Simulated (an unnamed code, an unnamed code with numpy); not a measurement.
## InP (3C polytype, cell built by hand): Seebeck coefficient, 600 K against p-type doping, fitted and tested on a withheld row

System: InP (3C polytype, cell built by hand), 1 In and 1 P in the cell, space group F-43m. Cell as run: a = 4.177, b = 4.177, c = 4.177 Å, angles 60.0, 60.0, 60.0°, 2 atoms. From the study “Band extrema and thermoelectric coefficients of InP (3C polytype, cell built by hand)”.

Method: DFT r2SCAN, scalar-relativistic, plane waves, PAW; PAW set soft_1 (unnamed code). Settings shared by all rows: cutoff 500 eV. The valence top is 3-fold degenerate, so holes have several branches whose masses depend on direction. Spin–orbit coupling, left out here, would split a branch off, which lowers the hole density of states and the p-type Seebeck coefficient. Semilocal functionals usually give gaps that are too small, and light masses that are too light along with them. Spin–orbit coupling is left out, which can shift and split bands of the heavier elements. The cell was built by hand with ideal stacking and relaxed free-standing, without a substrate.

Boltzmann transport in rigid bands with a constant relaxation time, without phonon drag. Mean of the diagonal.

Computed values, one withheld:

```csv
p-type doping (cm⁻³),"Seebeck coefficient, 600 K (μV/K)"
1.000e17,836.4
1.000e18,638.7
3.000e18,544.1
1.000e19,?
3.000e19,346.6
1.000e20,245.4
3.000e20,158.5
1.000e21,85.1
```

Q: What Seebeck coefficient, 600 K should the row at p-type doping = 1.000e19 cm⁻³ hold? Fit a suitable law to the other rows.

**Law.** For a non-degenerate semiconductor the Seebeck coefficient moves by (k/e) ln 10 = 198 μV/K for each decade of carriers, a straight line in log10 n. Only rows with |S| over 200 μV/K (a picked bound, near the onset of degeneracy) and past any maximum of |S| are used. In symbols, S = c0 + c1 log10 n, with Seebeck coefficient, 600 K in μV/K.

**Fit.** Least squares on 5 rows: the means are 18.5908 for log10 n and 522.24 for the value; the sums about the means are Sxx = 5.66383 and Sxy = -1116.83. So c1 = Sxy/Sxx = -197.187 and c0 = 522.24 − c1 × 18.5908 = 4188.1.

```
p-type doping (cm⁻³)  log10 n  computed     fit  computed − fit
            1.000e17       17     836.4  835.92            0.48
            1.000e18       18     638.7  638.73           -0.03
            3.000e18   18.477     544.1  544.68           -0.58
            3.000e19   19.477     346.6  347.49           -0.89
            1.000e20       20     245.4  244.36            1.04
```

The slope is -197 μV/K a decade, 99 % of the non-degenerate 198.

**Prediction.** At p-type doping = 1.000e19 cm⁻³, log10 n = 19, so the law predicts 441.55 μV/K. The computed value is 440.6 μV/K, 0.95 below the prediction (0.2 % of it). The row lies between fitted rows, so this is an interpolation. The miss is 1.4 times the rms residual of the fit, 0.70.

Wall times in the study that this comes from, which may hold more runs than are used here (unnamed code, r2SCAN, InP, 2 atoms, cutoff 500 eV), all on 4 threads of Intel Xeon at 2.50GHz (Skylake/Cascade Lake), shared host:

| run | k-mesh | dense mesh | runs | wall time |
| --- | --- | --- | --- | --- |
| SCF | 6×6×6 | – | 1 | 2.9 s |
| cell relaxation | 8×8×8 | – | 2 | 7 to 15 s each |
| SCF, dense-mesh levels and bands, from a saved state | 8×8×8 | 18×18×18 | 1 | 13 s |
| SCF and states at listed k-points, from a saved state | 8×8×8 | – | 1 | 11 s |

Each time is that of one step. Some steps read the files of earlier runs, which need not all be listed here.

[Launcher and loader lines and one remark on files are left out of these logs.]

[Logs are printed without paths, hosts, clocks, repeated set-up lines and the standing remarks that a program may print on its own settings, such as how far it seeks lower states.]

[Hosts, paths, dates, database ids (printed as entryN), source tags and the programs' standing remarks are cut or masked in the printed files.]
